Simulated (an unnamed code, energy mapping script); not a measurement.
# EuMg2Bi2: energy mapping under LDA+U (1.5 eV), part 2 of 3

Wanted: the magnetic order of EuMg2Bi2, its couplings and an estimate of its ordering temperature, by LDA+U (1.5 eV).

LDA with U = 1.5 eV on Eu f, ortho-atomic projectors; plane waves, U on orthogonalised atomic orbitals unless named otherwise, collinear spin, no spin–orbit coupling.

So far. Step 4 (Order 1: parallel, cell A of 10 atoms): The run ends ferromagnetic.

### Step 5. Order 2: compensated +−, cell A of 10 atoms

This order reverses 4 of the 6 neighbours at 4.77 Å, counted for an average magnetic atom.

input.yaml reads:

```yaml
crystal:
  lattice:
    - [-4.7716, 0.0, 0.0]
    - [0.0, 8.264653634, 0.0]
    - [2.3858, -4.132326817, -7.8365]
  atoms:
    - { symbol: Eu, position: [0.0, 0.0, 0.0], spin: 7.0 }
    - { symbol: Eu, position: [0.5, 0.5, 0.0], spin: -7.0 }
    - { symbol: Mg, position: [0.186199999, 0.852866666, 0.3724] }
    - { symbol: Mg, position: [0.6862, 0.352866667, 0.3724] }
    - { symbol: Mg, position: [0.8138, 0.147133334, 0.6276] }
    - { symbol: Mg, position: [0.3138, 0.647133333, 0.6276] }
    - { symbol: Bi, position: [0.37504, 0.041706666, 0.75008] }
    - { symbol: Bi, position: [0.87504, 0.541706667, 0.75008] }
    - { symbol: Bi, position: [0.62496, 0.958293334, 0.24992] }
    - { symbol: Bi, position: [0.12496, 0.458293333, 0.24992] }
magnetization:
  spin_polarized: true
kpoints:
  mp_grid: { grid: [6, 4, 6] }
hamiltonian:
  xc: lda
  hubbard:
    sites:
      - { species: Eu, l: f, u_eff: 1.5 }
      - { site: 0, l: f, u_eff: 1.5, starting_ns: [{ spin: up, occupation_matrix: eu1_major }, { spin: down, occupation_matrix: eu1_minor }] }
      - { site: 1, l: f, u_eff: 1.5, starting_ns: [{ spin: up, occupation_matrix: eu1_minor }, { spin: down, occupation_matrix: eu1_major }] }
    projectors: ortho-atomic
    occupation_matrices:
      eu1_major:
        matrix:
          - [0.99, 0.0, 0.0, 0.0, 0.0, 0.0, -0.002]
          - [0.0, 0.989, 0.0, 0.0, 0.003, 0.0, 0.0]
          - [0.0, 0.0, 0.989, 0.003, 0.0, 0.0, 0.0]
          - [0.0, 0.0, 0.003, 0.986, 0.0, 0.0, 0.0]
          - [0.0, 0.003, 0.0, 0.0, 0.986, 0.0, 0.0]
          - [0.0, 0.0, 0.0, 0.0, 0.0, 0.991, 0.0]
          - [-0.002, 0.0, 0.0, 0.0, 0.0, 0.0, 0.987]
      eu1_minor:
        matrix:
          - [0.002, 0.0, 0.0, 0.0, 0.0, 0.0, 0.001]
          - [0.0, 0.001, 0.0, 0.0, 0.0, 0.0, 0.0]
          - [0.0, 0.0, 0.001, 0.0, 0.0, 0.0, 0.0]
          - [0.0, 0.0, 0.0, 0.003, 0.0, 0.0, 0.0]
          - [0.0, 0.0, 0.0, 0.0, 0.003, 0.0, 0.0]
          - [0.0, 0.0, 0.0, 0.0, 0.0, 0.001, 0.0]
          - [0.001, 0.0, 0.0, 0.0, 0.0, 0.0, 0.002]
scf:
  occupations: { method: fermi_dirac, width: 0.1 }
output:
  eigenvalues: true
  write_density: true
  write_potential: true
  elf: true
  volumetric_format: npy
```

Launch:

```sh
dft run input.yaml --threads 4 --pin off --max-ram 8192MiB --backend cpu --events-out ev --progress --plain --runs-dir out
```

Numbers of over 12 decimals in the logs are rounded to 6 here.

What it wrote:

```text
[...]
Crystal: 10 atoms, lattice volume = 309.037 Å³
Basis set: ecut = 420 eV, 6025 PW (Γ)
Bands: 89, of which v1, the nominal top of the filled ones, is band 67 counted from 1 (66 counted from 0)
Symmetry: 4 space group operations
[...]
k-points: 47 of 144
[...]
Starting moments: Σ|m| = 14 μB on 2 of 10 sites
Starting magnetic order: antiferromagnet; a translation exchanges its spin sublattices: spin-degenerate at every k-point
[...]
WARN: the translation (0.5, 0.5, 0) carries every atom to within crystal.symmetry.tolerance of an atom of its element with the starting moment reversed, but both spin channels are solved: site 5 translated lies 1.00e-9 (fractional; 8.26e-9 Å) from site 4 (counted from 0 in this solve's list of atoms, which can differ from the deck's where the deck declares a space group, asks for a supercell or sets defects), and one [...]
SCF iter   1: F=—  HF=-73085.722131 eV  |F-HF|=—  |Δ(HF+E_count)|=         —  Δρ=1.48e-1 (↑1.48e-1 ↓1.48e-1)  dr2=1.19e1  dr2_m=5.97e1  M=-0.000 μB ∫|m|=14.900 μB  β_m=1.00  ethr=3.10e-3  ⟨swp⟩=6.6  Hψ=31445  notcnv=0  defer=2
[...]
SCF iter  17: F=-73087.091161 eV  HF=-73087.091161 eV  |F-HF|=1.94e-9  |Δ(HF+E_count)|=   2.92e-9  Δρ=1.11e-6 (↑7.32e-7 ↓1.11e-6)  dr2=5.81e-9  dr2_m=1.10e-9  M=0.000 μB ∫|m|=14.252 μB  ethr=5.20e-11  ⟨swp⟩=1.6  Hψ=21171  notcnv=0
SCF 1 converged in 17 iterations: F = -73087.091161 eV  dr2 = 5.81e-9
[...]
SCF converged after 17 iterations
[...]
Magnetization: 0.0000 μB (67.0000 up, 67.0000 down)
Absolute magnetization: 14.2522 μB (∫|ρ↑−ρ↓|, with the PAW one-centre terms)
[...]
Per-site moments (μB) at R_I (Å): [(6.911519, 1.394293), (-6.911514, 1.394293), (-0.00492786, 1.203386), (0.00492778, 1.203386), (-0.00492786, 1.203386), (0.00492778, 1.203386), (-0.00671043, 1.203386), (0.00671042, 1.203386), (-0.00671043, 1.203386), (0.00671042, 1.203386)]
Free energy (F): -73087.091161 eV
[...]
Internal energy: -73087.054971 eV  (E = F + TS)
E sigma→0 (E₀):  -73087.073066 eV
Entropy (-TS):   -0.036190 eV (-3.619 meV/atom)
Fermi energy:    8.559124 eV
[...]
--- Specified on-site occupations, and those of the state reported ---
  electrons in the specified blocks: 13.8620 specified, 13.8810 found
[...]
--- Band table (eV; the first three rows and the last of 94) ---
  k-point 0 ↑: bands = [... 63 lower, 7.9779, 8.3092, 8.3347, 8.3471, 8.5239, 9.0271, 9.0591, 9.4549, ... 18 higher]
  k-point 1 ↑: bands = [... 63 lower, 7.9661, 7.9769, 8.2366, 8.2594, 8.8786, 9.0302, 9.2994, 9.6100, ... 18 higher]
  k-point 2 ↑: bands = [... 63 lower, 7.9330, 7.9474, 8.1187, 8.1375, 8.7428, 9.0111, 9.7306, 9.9334, ... 18 higher]
  k-point 46 ↓: bands = [... 63 lower, 7.9207, 7.9434, 7.9536, 7.9792, 8.7564, 8.8934, 9.5962, 9.9279, ... 18 higher]
Occupation matrices written to <dir>
```

Run time: 3 min. Hardware: 4 threads of Arm Neoverse N1, shared host; peak memory 2.4 GiB; 11 min of CPU time.

Spin moment in the sphere by atom:

| atom | spin moment in the sphere (μB) |
| --- | --- |
| Eu1 | 6.91 |
| Eu2 | -6.91 |
| Mg3 | 0.00 |
| Mg4 | 0.00 |
| Mg5 | 0.00 |
| Mg6 | 0.00 |
| Bi7 | -0.01 |
| Bi8 | 0.01 |
| Bi9 | -0.01 |
| Bi10 | 0.01 |

The run ends antiferromagnetic, 3.66 meV a magnetic atom above the parallel order of its cell (energies taken at zero occupation width, not the printed F).

Spin density in the ab plane at fractional z = 0.000, with atoms of Eu within 0.2 Å of it.

Ten even steps from '_' (-15 e/Å³) to '@' (15 e/Å³), each cell a mean:
```
%%**++++++++++++++++++++++##
++++++++++++++++++++++++++++
++++++++++++++++++++++++++++
++++++++++++++++++++++++++++
++++++++++++======++++++++++
++++++++============++++++++
++++++==================++++
++==========================
============================
============================
============----============
============..__::==========
============::..--==========
============================
============================
============================
++++======================++
++++++================++++++
++++++++++==========++++++++
++++++++++++++==++++++++++++
++++++++++++++++++++++++++++
++++++++++++++++++++++++++++
**++++++++++++++++++++++++**
@@##++++++++++++++++++++++%%
```
Columns run along a (4.8 Å), rows up along b (8.3 Å). Atoms in or near the plane, at fractional coordinates: Eu at (0.00, 0.00), Eu at (0.50, 0.50).

ELF in the ab plane at fractional z = 0.000, with atoms of Eu within 0.2 Å of it. It is the smooth field of the valence electrons, not physical close to the nuclei.

Values, 24 rows by 14 columns, each cell a mean:
```
0.31 0.67 0.74 0.40 0.09 0.07 0.12 0.14 0.10 0.06 0.17 0.59 0.76 0.52
0.75 0.75 0.60 0.23 0.07 0.10 0.18 0.20 0.15 0.07 0.10 0.40 0.69 0.76
0.61 0.51 0.29 0.09 0.07 0.16 0.25 0.27 0.22 0.12 0.06 0.16 0.39 0.57
0.19 0.14 0.07 0.06 0.11 0.21 0.30 0.32 0.27 0.17 0.08 0.06 0.10 0.17
0.06 0.06 0.07 0.09 0.15 0.22 0.28 0.30 0.26 0.19 0.12 0.08 0.06 0.06
0.15 0.14 0.13 0.12 0.14 0.17 0.20 0.20 0.18 0.15 0.13 0.12 0.13 0.15
0.27 0.23 0.18 0.13 0.10 0.09 0.09 0.09 0.09 0.09 0.11 0.15 0.20 0.25
0.32 0.27 0.19 0.10 0.06 0.06 0.07 0.08 0.07 0.05 0.07 0.13 0.23 0.30
0.30 0.25 0.14 0.06 0.09 0.23 0.39 0.44 0.34 0.16 0.06 0.09 0.18 0.28
0.23 0.18 0.09 0.07 0.29 0.59 0.73 0.75 0.69 0.49 0.16 0.06 0.12 0.21
0.16 0.11 0.06 0.14 0.52 0.75 0.67 0.57 0.74 0.70 0.34 0.08 0.08 0.14
0.12 0.09 0.06 0.19 0.63 0.74 0.31 0.07 0.55 0.75 0.45 0.10 0.06 0.11
0.14 0.10 0.06 0.17 0.59 0.76 0.52 0.31 0.67 0.74 0.40 0.09 0.07 0.12
0.20 0.15 0.07 0.10 0.40 0.69 0.76 0.75 0.75 0.60 0.23 0.07 0.10 0.18
0.27 0.22 0.12 0.06 0.16 0.39 0.57 0.61 0.51 0.29 0.09 0.07 0.16 0.25
0.32 0.27 0.17 0.08 0.06 0.10 0.17 0.19 0.14 0.07 0.06 0.11 0.21 0.30
0.30 0.26 0.19 0.12 0.08 0.06 0.06 0.06 0.06 0.07 0.09 0.15 0.22 0.28
0.20 0.18 0.15 0.13 0.12 0.13 0.15 0.15 0.14 0.13 0.12 0.14 0.17 0.20
0.09 0.09 0.09 0.11 0.15 0.20 0.25 0.27 0.23 0.18 0.13 0.10 0.09 0.09
0.08 0.07 0.05 0.07 0.13 0.23 0.30 0.32 0.27 0.19 0.10 0.06 0.06 0.07
0.44 0.34 0.16 0.06 0.09 0.18 0.28 0.30 0.25 0.14 0.06 0.09 0.23 0.39
0.75 0.69 0.49 0.16 0.06 0.12 0.21 0.23 0.18 0.09 0.07 0.29 0.59 0.73
0.57 0.74 0.70 0.34 0.08 0.08 0.14 0.16 0.11 0.06 0.14 0.52 0.75 0.67
0.07 0.55 0.75 0.45 0.10 0.06 0.11 0.12 0.09 0.06 0.19 0.63 0.74 0.31
```
Columns run along a (4.8 Å), rows up along b (8.3 Å). Atoms in or near the plane, at fractional coordinates: Eu at (0.00, 0.00), Eu at (0.50, 0.50).

### Step 6. Order 3: parallel, cell B of 15 atoms

The parallel order again, as the reference for this cell.

input.yaml reads:

```yaml
crystal:
  lattice:
    - [-4.7716, 0.0, 0.0]
    - [2.3858, -4.132326817, -7.8365]
    - [0.0, -8.264653634, 7.8365]
  atoms:
    - { symbol: Eu, position: [0.333333333, 0.666666667, 0.666666667], spin: 7.0 }
    - { symbol: Eu, position: [0.666666667, 0.333333333, 0.333333333], spin: 7.0 }
    - { symbol: Eu, position: [0.0, 0.0, 0.0], spin: 7.0 }
    - { symbol: Mg, position: [0.568577777, 0.137155556, 0.764755556] }
    - { symbol: Mg, position: [0.901911111, 0.803822222, 0.431422222] }
    - { symbol: Mg, position: [0.235244444, 0.470488889, 0.098088889] }
    - { symbol: Mg, position: [0.098088889, 0.196177778, 0.568577778] }
    - { symbol: Mg, position: [0.431422223, 0.862844444, 0.235244444] }
    - { symbol: Mg, position: [0.764755556, 0.529511111, 0.901911111] }
    - { symbol: Bi, position: [0.694471111, 0.388942222, 0.638862222] }
    - { symbol: Bi, position: [0.027804444, 0.055608889, 0.305528889] }
    - { symbol: Bi, position: [0.361137777, 0.722275556, 0.972195556] }
    - { symbol: Bi, position: [0.972195556, 0.944391111, 0.694471111] }
    - { symbol: Bi, position: [0.305528889, 0.611057778, 0.361137778] }
    - { symbol: Bi, position: [0.638862223, 0.277724444, 0.027804444] }
magnetization:
  spin_polarized: true
kpoints:
  mp_grid: { grid: [6, 6, 3] }
hamiltonian:
  xc: lda
  hubbard:
    sites:
      - { species: Eu, l: f, u_eff: 1.5 }
      - { site: 0, l: f, u_eff: 1.5, starting_ns: [{ spin: up, occupation_matrix: eu1_major }, { spin: down, occupation_matrix: eu1_minor }] }
      - { site: 1, l: f, u_eff: 1.5, starting_ns: [{ spin: up, occupation_matrix: eu1_major }, { spin: down, occupation_matrix: eu1_minor }] }
      - { site: 2, l: f, u_eff: 1.5, starting_ns: [{ spin: up, occupation_matrix: eu1_major }, { spin: down, occupation_matrix: eu1_minor }] }
    projectors: ortho-atomic
    occupation_matrices:
      eu1_major:
        matrix:
          - [0.99, 0.0, 0.0, 0.0, 0.0, 0.0, -0.002]
          - [0.0, 0.989, 0.0, 0.0, 0.003, 0.0, 0.0]
          - [0.0, 0.0, 0.989, 0.003, 0.0, 0.0, 0.0]
          - [0.0, 0.0, 0.003, 0.986, 0.0, 0.0, 0.0]
          - [0.0, 0.003, 0.0, 0.0, 0.986, 0.0, 0.0]
          - [0.0, 0.0, 0.0, 0.0, 0.0, 0.991, 0.0]
          - [-0.002, 0.0, 0.0, 0.0, 0.0, 0.0, 0.987]
      eu1_minor:
        matrix:
          - [0.002, 0.0, 0.0, 0.0, 0.0, 0.0, 0.001]
          - [0.0, 0.001, 0.0, 0.0, 0.0, 0.0, 0.0]
          - [0.0, 0.0, 0.001, 0.0, 0.0, 0.0, 0.0]
          - [0.0, 0.0, 0.0, 0.003, 0.0, 0.0, 0.0]
          - [0.0, 0.0, 0.0, 0.0, 0.003, 0.0, 0.0]
          - [0.0, 0.0, 0.0, 0.0, 0.0, 0.001, 0.0]
          - [0.001, 0.0, 0.0, 0.0, 0.0, 0.0, 0.002]
scf:
  occupations: { method: fermi_dirac, width: 0.1 }
output:
  eigenvalues: true
```

What it wrote:

```text
[...]
Crystal: 15 atoms, lattice volume = 463.556 Å³
Basis set: ecut = 420 eV, 9029 PW (Γ)
Bands: 134, of which v1, the nominal top of the filled ones, is band 101 counted from 1 (100 counted from 0)
Symmetry: 12 space group operations
[...]
k-points: 34 of 108
[...]
Starting moments: Σ|m| = 21 μB on 3 of 15 sites
[...]
k-point 0 ↑: bands = [... 97 lower, 7.8883, 7.8883, 7.9015, 7.9015, 7.9019, 7.9019, 7.9224, 8.0200, ... 29 higher]
  k-point 1 ↑: bands = [... 97 lower, 7.8852, 7.8909, 7.8930, 7.9017, 7.9124, 7.9177, 7.9225, 7.9720, ... 29 higher]
  k-point 2 ↑: bands = [... 97 lower, 7.8872, 7.8913, 7.8975, 7.8977, 7.9080, 7.9125, 7.9226, 7.9548, ... 29 higher]
  k-point 33 ↓: bands = [... 97 lower, 10.8647, 10.9536, 11.0037, 11.3404, 11.4055, 11.6526, 11.7422, 11.9359, ... 29 higher]
Occupation matrices written to <dir>
[key lines of the parts left out:]
SCF converged after 13 iterations
Magnetization: 20.9795 μB (110.9898 up, 90.0102 down)
Free energy (F): -109630.646424 eV
Fermi energy:    8.560612 eV
```

Run time: 4.3 min. Hardware: 4 threads; peak memory 3.9 GiB.

The run ends ferromagnetic. For each magnetic atom its energy differs from the parallel run of the first cell by 0.24 meV, an error that one common reference would have brought in.

### Step 7. Uncompensated ++− start in cell B (15 atoms)

This order reverses 2.67 of the 6 neighbours at 4.77 Å, counted for an average magnetic atom.

Edit input.yaml of step 6 so:

```diff
@@ -8,3 +8,3 @@
     - { symbol: Eu, position: [0.666666667, 0.333333333, 0.333333333], spin: 7.0 }
-    - { symbol: Eu, position: [0.0, 0.0, 0.0], spin: 7.0 }
+    - { symbol: Eu, position: [0.0, 0.0, 0.0], spin: -7.0 }
     - { symbol: Mg, position: [0.568577777, 0.137155556, 0.764755556] }
@@ -32,3 +32,3 @@
       - { site: 1, l: f, u_eff: 1.5, starting_ns: [{ spin: up, occupation_matrix: eu1_major }, { spin: down, occupation_matrix: eu1_minor }] }
-      - { site: 2, l: f, u_eff: 1.5, starting_ns: [{ spin: up, occupation_matrix: eu1_major }, { spin: down, occupation_matrix: eu1_minor }] }
+      - { site: 2, l: f, u_eff: 1.5, starting_ns: [{ spin: up, occupation_matrix: eu1_minor }, { spin: down, occupation_matrix: eu1_major }] }
     projectors: ortho-atomic
```

What it wrote:

```text
[...]
Crystal: 15 atoms, lattice volume = 463.556 Å³
Basis set: ecut = 420 eV, 9029 PW (Γ)
Bands: 134, of which v1, the nominal top of the filled ones, is band 101 counted from 1 (100 counted from 0)
Symmetry: 4 space group operations
[...]
k-points: 34 of 108
[...]
Starting moments: Σ|m| = 21 μB on 3 of 15 sites
[...]
k-point 0 ↑: bands = [... 97 lower, 7.9152, 7.9495, 8.0330, 8.0890, 8.3737, 8.3918, 8.4012, 8.5035, ... 29 higher]
  k-point 1 ↑: bands = [... 97 lower, 7.9294, 7.9534, 7.9636, 8.0549, 8.1066, 8.2589, 8.2896, 8.9898, ... 29 higher]
  k-point 2 ↑: bands = [... 97 lower, 7.9199, 7.9469, 7.9757, 8.0245, 8.0676, 8.2752, 8.2839, 8.9065, ... 29 higher]
  k-point 33 ↓: bands = [... 97 lower, 9.0037, 9.3324, 9.6593, 9.8267, 10.0124, 10.3822, 10.5854, 10.7612, ... 29 higher]
Occupation matrices written to <dir>
[key lines of the parts left out:]
SCF converged after 15 iterations
Magnetization: 6.9946 μB (103.9973 up, 97.0027 down)
Free energy (F): -109630.637656 eV
Fermi energy:    8.567696 eV
```

Elapsed: 4.1 min, on 4 threads; peak memory 3.9 GiB; 15 min of CPU time.

The run ends ferrimagnetic, 2.80 meV a magnetic atom above the parallel order of its cell (energies taken at zero occupation width, not the printed F).

### Step 8. Order 5: parallel, cell C of 20 atoms

The parallel order again, as the reference for this cell.

input.yaml reads:

```yaml
crystal:
  lattice:
    - [7.1574, -4.132326817, 0.0]
    - [-4.7716, 0.0, -7.8365]
    - [4.7716, 8.264653634, 0.0]
  atoms:
    - { symbol: Eu, position: [0.0, 0.0, 0.0], spin: 7.0 }
    - { symbol: Eu, position: [0.5, 0.0, 0.25], spin: 7.0 }
    - { symbol: Eu, position: [0.0, 0.0, 0.5], spin: 7.0 }
    - { symbol: Eu, position: [0.5, 0.0, 0.75], spin: 7.0 }
    - { symbol: Mg, position: [0.852866667, 0.3724, 0.0931] }
    - { symbol: Mg, position: [0.352866667, 0.3724, 0.3431] }
    - { symbol: Mg, position: [0.852866667, 0.3724, 0.5931] }
    - { symbol: Mg, position: [0.352866667, 0.3724, 0.8431] }
    - { symbol: Mg, position: [0.647133333, 0.6276, 0.1569] }
    - { symbol: Mg, position: [0.147133333, 0.6276, 0.4069] }
    - { symbol: Mg, position: [0.647133333, 0.6276, 0.6569] }
    - { symbol: Mg, position: [0.147133333, 0.6276, 0.9069] }
    - { symbol: Bi, position: [0.041706667, 0.75008, 0.18752] }
    - { symbol: Bi, position: [0.541706667, 0.75008, 0.43752] }
    - { symbol: Bi, position: [0.041706667, 0.75008, 0.68752] }
    - { symbol: Bi, position: [0.541706667, 0.75008, 0.93752] }
    - { symbol: Bi, position: [0.458293333, 0.24992, 0.06248] }
    - { symbol: Bi, position: [0.958293333, 0.24992, 0.31248] }
    - { symbol: Bi, position: [0.458293333, 0.24992, 0.56248] }
    - { symbol: Bi, position: [0.958293333, 0.24992, 0.81248] }
magnetization:
  spin_polarized: true
kpoints:
  mp_grid: { grid: [4, 4, 3] }
hamiltonian:
  xc: lda
  hubbard:
    sites:
      - { species: Eu, l: f, u_eff: 1.5 }
      - { site: 0, l: f, u_eff: 1.5, starting_ns: [{ spin: up, occupation_matrix: eu1_major }, { spin: down, occupation_matrix: eu1_minor }] }
      - { site: 1, l: f, u_eff: 1.5, starting_ns: [{ spin: up, occupation_matrix: eu1_major }, { spin: down, occupation_matrix: eu1_minor }] }
      - { site: 2, l: f, u_eff: 1.5, starting_ns: [{ spin: up, occupation_matrix: eu1_major }, { spin: down, occupation_matrix: eu1_minor }] }
      - { site: 3, l: f, u_eff: 1.5, starting_ns: [{ spin: up, occupation_matrix: eu1_major }, { spin: down, occupation_matrix: eu1_minor }] }
    projectors: ortho-atomic
    occupation_matrices:
      eu1_major:
        matrix:
          - [0.99, 0.0, 0.0, 0.0, 0.0, 0.0, -0.002]
          - [0.0, 0.989, 0.0, 0.0, 0.003, 0.0, 0.0]
          - [0.0, 0.0, 0.989, 0.003, 0.0, 0.0, 0.0]
          - [0.0, 0.0, 0.003, 0.986, 0.0, 0.0, 0.0]
          - [0.0, 0.003, 0.0, 0.0, 0.986, 0.0, 0.0]
          - [0.0, 0.0, 0.0, 0.0, 0.0, 0.991, 0.0]
          - [-0.002, 0.0, 0.0, 0.0, 0.0, 0.0, 0.987]
      eu1_minor:
        matrix:
          - [0.002, 0.0, 0.0, 0.0, 0.0, 0.0, 0.001]
          - [0.0, 0.001, 0.0, 0.0, 0.0, 0.0, 0.0]
          - [0.0, 0.0, 0.001, 0.0, 0.0, 0.0, 0.0]
          - [0.0, 0.0, 0.0, 0.003, 0.0, 0.0, 0.0]
          - [0.0, 0.0, 0.0, 0.0, 0.003, 0.0, 0.0]
          - [0.0, 0.0, 0.0, 0.0, 0.0, 0.001, 0.0]
          - [0.001, 0.0, 0.0, 0.0, 0.0, 0.0, 0.002]
scf:
  occupations: { method: fermi_dirac, width: 0.1 }
output:
  eigenvalues: true
```

What it wrote:

```text
[...]
Crystal: 20 atoms, lattice volume = 618.074 Å³
Basis set: ecut = 420 eV, 12073 PW (Γ)
Bands: 178, of which v1, the nominal top of the filled ones, is band 134 counted from 1 (133 counted from 0)
Symmetry: 8 space group operations
[...]
k-points: 26 of 48
[...]
Starting moments: Σ|m| = 28 μB on 4 of 20 sites
[...]
k-point 1 ↑: bands = [... 130 lower, 7.8802, 7.8824, 7.8835, 7.8875, 7.8979, 7.9011, 7.9041, 7.9042, ... 40 higher]
  k-point 2 ↑: bands = [... 130 lower, 7.8836, 7.8844, 7.8848, 7.8861, 7.8890, 7.8893, 7.8930, 7.8949, ... 40 higher]
  k-point 25 ↓: bands = [... 130 lower, 10.6930, 10.7819, 10.8065, 10.8904, 10.9827, 11.0559, 11.2067, 11.4102, ... 40 higher]
Occupation matrices written to <dir>
[key lines of the parts left out:]
SCF converged after 13 iterations
Magnetization: 27.9660 μB (147.9830 up, 120.0170 down)
Free energy (F): -146174.193931 eV
Fermi energy:    8.546605 eV
```

It took 6.7 min on 4 threads; peak memory 5.6 GiB; 24 min of CPU time.

The run ends ferromagnetic. For each magnetic atom its energy differs from the parallel run of the first cell by 1.03 meV, an error that one common reference would have brought in.

(Part 2 of 3 ends here.)

[Logs and program files are shortened in this print: banners, set-up blocks, solver, clock and traceback lines can be left out without a mark of their own.]

[Logs are printed without paths, hosts, clocks, repeated set-up lines and the standing remarks that a program may print on its own settings, such as how far it seeks lower states.]

[Hosts, paths, dates, database ids (printed as entryN), source tags and the programs' standing remarks are cut or masked in the printed files.]

[Where a cell is said to come from a database of computed structures, the database is the Materials Project.]
